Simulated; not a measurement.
# Molecular dynamics of random rock-salt alloy of NbC and TiC (64 atoms), part 2 of 2

How do the atoms of random rock-salt alloy of NbC and TiC (64 atoms) move, and what local order do they keep?

Kohn-Sham DFT, PBE, PAW (set soft_2), plane waves.

The cell: 20 Ti, 32 C and 12 Nb. The host structure and its lattice constant were typed by rule, without a check against the phase diagram.

So far. Step 2 (Dynamics started at 600 K): Over the second half of 59 fs the temperature averages 345 K, rising from about 305 to 437 K (means over the first and last quarter of that half). The conserved energy stays within 0.090 meV/atom, peak to peak. From first frame to last Nb has the largest mean square displacement, 0.015 Å² at the end; the farthest move is 0.23 Å. The mean temperature of 345 K lies well off the 600 K of the input, so the thermostat hasn't yet brought the run to equilibrium.

## 4. Single point at the last frame

The last frame is solved once more, with the analyses that the dynamics left out.

input.yaml reads:

```yaml
crystal:
  lattice:
    - [8.7624, 0.0, 0.0]
    - [0.0, 8.7624, 0.0]
    - [0.0, 0.0, 8.7624]
  atoms:
    - { symbol: Ti, position: [0.99943, 0.99151, 0.00045] }
    - { symbol: C, position: [0.24711, 0.00558, 0.00194] }
    - { symbol: Nb, position: [0.02379, 0.24335, 0.24935] }
    - { symbol: C, position: [0.25963, 0.25383, 0.25803] }
    [... 54 atom lines left out ...]
    - { symbol: Ti, position: [0.50565, 0.75115, 0.75129] }
    - { symbol: C, position: [0.75205, 0.75218, 0.75418] }
    - { symbol: Ti, position: [0.74263, 0.51287, 0.74973] }
    - { symbol: C, position: [0.49667, 0.4974, 0.75286] }
    - { symbol: Ti, position: [0.74592, 0.75616, 0.4968] }
    - { symbol: C, position: [0.50181, 0.75484, 0.49829] }
kpoints:
  mp_grid: { grid: [2, 2, 2] }
hamiltonian:
  xc: pbe
scf:
  occupations: { method: gaussian, width: 0.05 }
output:
  forces: true
  stress: true
  populations: intrinsic
  dos:
    method: { smearing: { sigma: 0.08 } }
    de: 0.1
    projected: { site_lists: { C: [C], Nb: [Nb], Ti: [Ti] } }
  eigenvalues: true
  write_density: true
  write_potential: true
  volumetric_format: npy
  elf: true
```

Launch:

```sh
$ dft run input.yaml --threads 8 --pin off --max-ram 15872MiB --backend cpu --events-out ev --progress --plain --runs-dir out
```

Numbers of over 12 decimals in the logs are rounded to 6 here.

The program printed:

```text
[...]
Crystal: 64 atoms, lattice volume = 672.774 Å³
Basis set: ecut = 420 eV, 13205 PW (Γ), exchange–correlation on 120×120×120 points (8 copies of the dense FFT grid, shifted against one another)
Bands: 326, of which v1, the nominal top of the filled ones, is band 262 counted from 1 (261 counted from 0)
Symmetry: 1 space group operations
[...]
k-points: 8
[...]
SCF iter   1: F=—  HF=-112694.792953 eV  |F-HF|=—  |Δ(HF+E_count)|=         —  Δρ=5.05e-3  dr2=2.89e-1  ethr=1.77e-3  ⟨swp⟩=4.0  Hψ=9329  notcnv=0  defer=18
[...]
SCF iter   8: F=-112694.749340 eV  HF=-112694.749340 eV  |F-HF|=3.62e-9  |Δ(HF+E_count)|=   1.50e-8  Δρ=9.76e-7  dr2=7.95e-9  ethr=1.91e-11  ⟨swp⟩=13.9  Hψ=15582  notcnv=0
SCF 1 converged in 8 iterations: F = -112694.749340 eV  dr2 = 7.95e-9
[...]
SCF converged after 8 iterations
Free energy (F): -112694.749340 eV
[...]
Internal energy: -112694.702248 eV  (E = F + TS)
E sigma→0 (E₀):  -112694.725794 eV
Entropy (-TS):   -0.047092 eV (-0.736 meV/atom)
Fermi energy:    16.746715 eV
[...]
--- Forces (eV/Å), atoms counted from 1 ---
  atom   1  Ti     0.05108790     0.75370655     0.25771859
  atom   2  C     -0.07089690    -0.70807390    -0.14900523
  atom   3  Nb    -2.58231585     0.42833125    -0.21281394
  atom   4  C      0.04873848    -0.19757778    -1.21117073
  atom   5  Ti    -2.05602335     0.15163236     0.07382448
  atom   6  C     -0.11024690    -0.82035883     0.65286710
  atom   7  Ti    -0.14958682     0.66682665    -0.00107131
  atom   8  C      0.35364850    -0.15177874     0.28548121
  atom   9  Ti     0.43215889     0.64167747    -0.87505427
  atom  10  C     -1.46815135    -0.13742761    -0.09323674
  atom  11  Ti    -0.91545801     1.16191038    -0.66354360
  atom  12  C     -0.30647738    -0.18213503     0.92989643
  atom  13  Ti     0.97106879    -1.42293259    -0.71423889
  atom  14  C      0.70701600     0.71593431    -0.77719602
[...]
atom  63  Ti     0.09179460    -0.62738219     0.42423544
  atom  64  C      0.55608240    -0.19398037    -0.02252973
  max |Σ_I F_I| component: 1.67e-5 eV/Å
--- Stress (GPa, compression-positive) ---
        5.888846       0.013750       0.123989
        0.013750       4.052488      -0.073368
        0.123989      -0.073368       4.146406
  P = ⅓ Tr σ = 4.6959 GPa (46.959 kbar)
--- Band table (eV; the first three rows and the last of 8) ---
[...]
--- intrinsic populations: 64 sites ---
  site symbol       q [e]
     0     Ti     11.1758
     1      C      4.7883
     2     Nb     12.3321
[...]
63      C      4.7539
  spilling = -0.000000 (of n_electrons = 524.000000)
```

Run time: 46 s. Hardware: 8 threads of Intel Xeon Platinum 8259CL at 2.50GHz (Skylake/Cascade Lake), shared host; peak memory 7.7 GiB.

Read from the output:

```yaml
free_energy: -112694.7493 eV
free_energy_per_atom: -1760.8555 eV/atom
scf_cycles: 8
pressure: 4.696 GPa
r_m_s_force_component: 0.738 eV/Å
longest_force: 2.957 eV/Å
fermi_energy: 16.75 eV
levels_partly_filled_by_over_2_per_cent: 22
```

Length of the force by element:

| element | coordination | atoms | mean length of the force (eV/Å) | spread | least | most |
| --- | --- | --- | --- | --- | --- | --- |
| C | all | 32 | 1.03 | 0.388 | 0.339 | 1.86 |
| Nb | all | 12 | 1.41 | 0.644 | 0.678 | 2.63 |
| Ti | all | 20 | 1.22 | 0.599 | 0.501 | 2.96 |

Intrinsic-atomic-orbital charges by element:

| element | coordination | atoms | mean charge (e) | spread | least | most |
| --- | --- | --- | --- | --- | --- | --- |
| C | all | 32 | -0.754 | 0.0218 | -0.799 | -0.721 |
| Nb | all | 12 | 0.639 | 0.0182 | 0.612 | 0.668 |
| Ti | all | 20 | 0.823 | 0.013 | 0.805 | 0.852 |

Charge against the make-up of the first shell:

| Nb neighbours of C | atoms | mean charge (e) |
| --- | --- | --- |
| 1 | 6 | -0.789 |
| 2 | 14 | -0.757 |
| 3 | 10 | -0.735 |
| 4 | 2 | -0.721 |

Density of states as counts of states in windows of 1 eV (from the Fermi level), total and the larger projections:

| from (eV) | to (eV) | total | C p | Ti d | Nb d | C s |
| --- | --- | --- | --- | --- | --- | --- |
| -14 | -13 | 0.2 | 0.0 | 0.0 | 0.0 | 0.1 |
| -13 | -12 | 4.5 | 0.1 | 0.0 | 0.0 | 1.8 |
| -12 | -11 | 16.9 | 0.4 | 1.0 | 2.3 | 8.8 |
| -11 | -10 | 37.8 | 0.6 | 4.3 | 4.6 | 24.3 |
| -10 | -9 | 4.4 | 0.0 | 0.4 | 0.1 | 3.5 |
| -9 | -8 | 0.0 | 0.0 | 0.0 | 0.0 | 0.0 |
| -8 | -7 | 0.1 | 0.0 | 0.0 | 0.0 | 0.0 |
| -7 | -6 | 8.0 | 3.5 | 1.1 | 1.9 | 0.3 |
| -6 | -5 | 27.6 | 13.6 | 3.8 | 6.5 | 0.6 |
| -5 | -4 | 41.1 | 22.3 | 6.0 | 9.6 | 0.7 |
| -4 | -3 | 65.1 | 32.4 | 17.7 | 12.2 | 0.8 |
| -3 | -2 | 40.7 | 20.1 | 14.1 | 5.1 | 0.5 |
| -2 | -1 | 10.7 | 5.6 | 3.0 | 1.8 | 0.0 |
| -1 | 0 | 9.5 | 3.3 | 3.6 | 2.5 | 0.0 |
| 0 | 1 | 31.4 | 7.7 | 14.7 | 7.8 | 0.5 |
| 1 | 2 | 46.6 | 6.2 | 29.2 | 9.9 | 0.5 |

The curve was stored every 0.100 eV, coarse against its broadening of 0.08 eV, so these counts are rough.

The stored curve holds about 267 of the 524 electrons; the rest, give or take the few that broadening carries across the Fermi level, lie in deeper levels below its range.

The levels nearest the highest filled one (over half full), pooled over k-points and spins:

| level less the highest filled one (eV) | occupation |
| --- | --- |
| -0.0212 | 1.71 |
| -0.02 | 1.69 |
| -0.0184 | 1.67 |
| -0.008 | 1.5 |
| -0.0012 | 1.37 |
| 0 | 1.34 |
| 0.0179 | 0.952 |
| 0.0189 | 0.929 |
| 0.0312 | 0.663 |
| 0.0334 | 0.618 |
| 0.0395 | 0.502 |
| 0.0453 | 0.404 |

Valence density in the ac plane at fractional y = 0.001, with atoms of Ti and C and Nb within 0.2 Å of it. It is the smooth field of the valence electrons, not physical close to the nuclei.

Ten even steps from '_' (0.17 × 1e0 e/Å³) to '@' (9.73 × 1e0 e/Å³), each cell a mean:
```
%%==..____......____::**##==________......____::**
::..__________________..::______________________::
__________________________________________________
__________....______________________....__________
..______..++**==________....______::====::______..
....____::%%@@##..____........__..--======..__....
....____..**##==______......______--====--______..
__________..::..__________________..::::..________
__________________________________________________
..______________________....____________________..
**--________....______--**++..______....______..++
@@**..____........__..**@@%%--____........____--%%
##--______......______==%%**::______......____::**
..____________________..::..____________________..
__________________________________________________
____________....____________________....__________
..________::++++::______....______::====::________
....______++@@@@==____........__..--======..____..
....______--####--____......______--====--______..
____________::::__________________..::::..________
__________________________________________________
..____________________....________________________
++--______......____..++**--________....______..==
@@**..____......____--%%@@**..____........____--%%
```
Columns run along a (8.8 Å), rows up along c (8.8 Å). Atoms in or near the plane, at fractional coordinates: Ti at (0.00, 0.00), C at (0.25, 0.00), Ti at (0.27, 0.25), C at (0.01, 0.25), Ti at (0.00, 0.51), C at (0.26, 0.50), Ti at (0.24, 0.76), C at (0.00, 0.76), Ti at (0.48, 0.00), C at (0.75, 0.00), Nb at (0.75, 0.25), C at (0.50, 0.25), Ti at (0.50, 0.50), C at (0.75, 0.50) and more.

ELF in the ac plane at fractional y = 0.001, with atoms of Ti and C and Nb within 0.2 Å of it. It is the smooth field of the valence electrons, not physical close to the nuclei.

Ten even steps from '_' (0.08) to '@' (0.78), each cell a mean:
```
==##--==@@##==##@@--++**==##--..##@@**++@@##::++**
**--__--%%@@@@@@%%::..++**--__..++%%@@@@@@**....++
--::..::----====--::..::::::::::::--====--::::::--
%%%%**..__--==--__::++##%%%%##--..--****--..==%%%%
**@@%%::==****##--::%%@@##%%@@++::%%@@%%%%--++@@##
__##%%::**--__++++::%%%%..--%%++==@@==--@@++++@@--
++@@%%::++**==##--::%%%%==++@@++--@@####@@==++@@##
@@@@##....==++--__::##@@@@@@@@==..++%%%%++..==%%@@
----::....::::::::::::========::..::----::::::----
++::__..**%%%%%%%%--__::==--....==**######++....==
++##::::%%@@####@@==::****##++..**@@%%%%@@##::++**
__**==::@@##__::@@++==**__--##::##@@::..##%%--**--
++##--::@@%%++**@@++--##==****..##@@++==%%%%::++**
++--__..##@@@@@@%%==..--**++....**@@@@@@@@##....==
::::....::======--::::::--::::..::--======--::..::
%%%%**::__..==--....++%%%%%%##--..--****==..::**%%
##@@@@==..******++::##@@##%%@@++--%%%%%%%%----%%@@
__++@@==--##....##--####__--@@++==@@----@@++==@@++
--##@@==::##====**::##@@==**@@++--@@####@@--==@@##
@@@@%%--__--****::..**@@@@@@%%==..++%%%%++..--%%@@
++==--::..::::::....::--======::..::----::::::--==
==::__::##%%%%%%**::..--==::__..==##%%%%%%++....--
****::--@@%%##@@@@::==******::..##@@####@@##..==##
__**====@@++__++@@--**--__**++..%%%%::..%%##::**--
```
Columns run along a (8.8 Å), rows up along c (8.8 Å). Atoms in or near the plane, at fractional coordinates: Ti at (0.00, 0.00), C at (0.25, 0.00), Ti at (0.27, 0.25), C at (0.01, 0.25), Ti at (0.00, 0.51), C at (0.26, 0.50), Ti at (0.24, 0.76), C at (0.00, 0.76), Ti at (0.48, 0.00), C at (0.75, 0.00), Nb at (0.75, 0.25), C at (0.50, 0.25), Ti at (0.50, 0.50), C at (0.75, 0.50) and more.

Mean intrinsic-atomic-orbital charges: C -0.75, Nb +0.64, Ti +0.82 e. The charge on C changes by +0.024 e for each Nb neighbour that takes the place of another kind, on average. Within 0.4 eV of the Fermi level the largest share is Ti d (43 % of the projected weight).

A closer look about C54, whose charge lies farthest from its element's mean: 13 atoms, nearest first, numbered in the order of the input, with positions taken from that point.

| atom | x | y | z | distance (Å) | bonds | intrinsic-atomic-orbital charge (e) | Fx | Fy | Fz (eV/Å) |
| --- | --- | --- | --- | --- | --- | --- | --- | --- | --- |
| C54 | 0.00 | 0.00 | 0.00 | 0.00 | 6 | -0.80 | 0.10 | -0.06 | 1.39 |
| Ti21 | -2.10 | 0.03 | 0.09 | 2.11 | 6 | 0.85 | -0.01 | -0.54 | 0.15 |
| Ti49 | -0.07 | -0.04 | -2.11 | 2.12 | 6 | 0.81 | 0.61 | 0.00 | 0.51 |
| Ti53 | 2.15 | 0.03 | 0.05 | 2.15 | 6 | 0.83 | -0.05 | -0.67 | 0.70 |
| Ti51 | 0.09 | 2.24 | 0.06 | 2.25 | 6 | 0.82 | -1.12 | -1.32 | 0.89 |
| Ti35 | 0.05 | -2.25 | 0.13 | 2.25 | 6 | 0.82 | -0.44 | 0.92 | -0.57 |
| Nb57 | 0.09 | -0.06 | 2.34 | 2.34 | 6 | 0.62 | -0.92 | 0.92 | -0.58 |
| C50 | 2.13 | 0.04 | -2.06 | 2.97 | 6 | -0.76 | -0.07 | -0.80 | -0.40 |
| C56 | -0.11 | 2.11 | -2.09 | 2.97 | 6 | -0.78 | 1.57 | 1.00 | -0.03 |
| C20 | -2.09 | 2.13 | 0.15 | 2.99 | 6 | -0.74 | -0.37 | 0.61 | -0.46 |
| C4 | -2.09 | -2.19 | 0.21 | 3.03 | 6 | -0.75 | 0.05 | -0.20 | -1.21 |
| C18 | -2.26 | -0.04 | -2.08 | 3.07 | 6 | -0.77 | 0.78 | -0.05 | -0.12 |
| C40 | -0.02 | -2.29 | -2.06 | 3.08 | 6 | -0.75 | 0.05 | 0.41 | 0.36 |

The column of bonds counts only the pairs C-Ti within 2.77 Å, C-Nb within 2.81 Å; other neighbours, such as metal atoms beside each other in a compound, aren't counted, and periodic images can show an atom twice.

## 5. With scf.mixing.algorithm = "anderson" and scf.mixing.beta = 0.1

Changed here: scf.mixing.algorithm = "anderson" and scf.mixing.beta = 0.1.

input.yaml, the sections that differ from step 4:

```yaml
scf:
  occupations: { method: gaussian, width: 0.05 }
  mixing: { algorithm: anderson, beta: 0.1 }
output:
  forces: true
  stress: true
  populations: true
  dos:
    method: { smearing: { sigma: 0.15 } }
    de: 0.1
    projected: { site_lists: { C: [C], Nb: [Nb], Ti: [Ti] } }
  eigenvalues: true
# crystal, kpoints, hamiltonian: as in step 4
```

The program printed:

```text
[...]
Crystal: 64 atoms, lattice volume = 672.774 Å³
Basis set: ecut = 420 eV, 13205 PW (Γ), exchange–correlation on 120×120×120 points (8 copies of the dense FFT grid, shifted against one another)
Bands: 326, of which v1, the nominal top of the filled ones, is band 262 counted from 1 (261 counted from 0)
Symmetry: 1 space group operations
[...]
k-points: 8
[...]
SCF iter   1: F=—  HF=-112694.792953 eV  |F-HF|=—  |Δ(HF+E_count)|=         —  Δρ=5.05e-3  dr2=2.89e-1  ethr=1.77e-3  ⟨swp⟩=4.0  Hψ=9329  notcnv=0  defer=18
[...]
SCF iter  15: F=—  HF=-112694.749340 eV  |F-HF|=—  |Δ(HF+E_count)|=   1.87e-8  Δρ=4.38e-6  dr2=1.01e-7  ethr=1.91e-11  ⟨swp⟩=9.2  Hψ=9493  notcnv=0  κ⁻¹=3.2e-5(r=7)
SCF iter  16: F=-112694.749340 eV  HF=-112694.749340 eV  |F-HF|=2.25e-8  |Δ(HF+E_count)|=   1.47e-8  Δρ=3.29e-6  dr2=6.95e-8  ethr=1.91e-11  ⟨swp⟩=3.0  Hψ=5397  notcnv=0
SCF 1 converged in 16 iterations: F = -112694.749340 eV  dr2 = 6.95e-8
[...]
SCF converged after 16 iterations
Stability not checked: this state was not tested for a lower state beside it, because the mixer in use, unlike msr1, does not test its closes by its own steps (another_mixer; see scf.mixing.algorithm and scf.lower_state_search)
Free energy (F): -112694.749340 eV
[...]
Internal energy: -112694.702248 eV  (E = F + TS)
E sigma→0 (E₀):  -112694.725794 eV
Entropy (-TS):   -0.047092 eV (-0.736 meV/atom)
Fermi energy:    16.746715 eV
[...]
Σ components = -112694.749340   (vs F -112694.749340, Δ=0.00e0)
--- Forces (eV/Å), atoms counted from 1 ---
  atom   1  Ti     0.05108932     0.75373468     0.25772161
  atom   2  C     -0.07089195    -0.70805946    -0.14899147
  atom   3  Nb    -2.58230843     0.42832568    -0.21280427
  atom   4  C      0.04874051    -0.19757414    -1.21117458
[...]
atom  64  C      0.55607669    -0.19399737    -0.02253058
  max |Σ_I F_I| component: 4.68e-5 eV/Å
--- Stress (GPa, compression-positive) ---
        5.888830       0.013741       0.123990
        0.013741       4.052447      -0.073371
        0.123990      -0.073371       4.146381
  P = ⅓ Tr σ = 4.6959 GPa (46.959 kbar)
--- Band table (eV; the first three rows and the last of 8) ---
[...]
--- Löwdin populations: 64 sites ---
  site symbol       q [e]
     0     Ti     11.1553
     1      C      4.7620
     2     Nb     12.3127
[...]
63      C      4.7277
  spilling = 0.002948 (of n_electrons = 524.000000)
```

It took 58 s on 8 threads; peak memory 7.6 GiB.

Geometry and reference: those of the single point at the last frame.

Forces differ from those of the single point at the last frame by 0.015 meV/Å r.m.s., 0.002 % of their size.

## 6. Outcome

```
mean temperature, second half                                : 345.2 K
temperature swing, second half                               : 68.79 K
slope of the conserved energy against time, by least squares : 0.0702 meV/atom/ps
free energy per atom                                         : -1760.8555 eV/atom
density                                                      : 6.063 g/cm³
pressure                                                     : 4.696 GPa
r.m.s. force component                                       : 0.738 eV/Å
wall time of the 3 DFT runs                                  : 4 min
```

**Reading.** Over the second half of 59 fs the temperature averages 345 K, rising from about 305 to 437 K (means over the first and last quarter of that half). The conserved energy stays within 0.090 meV/atom, peak to peak. The mean temperature of 345 K lies well off the 600 K of the input, so the thermostat hasn't yet brought the run to equilibrium. The run spans 0.06 ps, too short for its means to be equilibrium values. With the cutoffs above, all C atoms have 6, all Nb atoms have 6 and all Ti atoms have 6 bonded neighbours. 22 levels are partly filled, by over 2 % (on the run's k-points): no clear gap opens at this level.

**Limits.** The dynamics ran on a 1×1×1 mesh and the single point on 2×2×2, so their forces and energies differ by that too. The pressure of 4.7 GPa is that of one thermal frame at a volume set beforehand, without the kinetic term.

[Logs are printed without paths, hosts, clocks, repeated set-up lines and the standing remarks that a program may print on its own settings, such as how far it seeks lower states.]

[Hosts, paths, dates, database ids (printed as entryN), source tags and the programs' standing remarks are cut or masked in the printed files.]
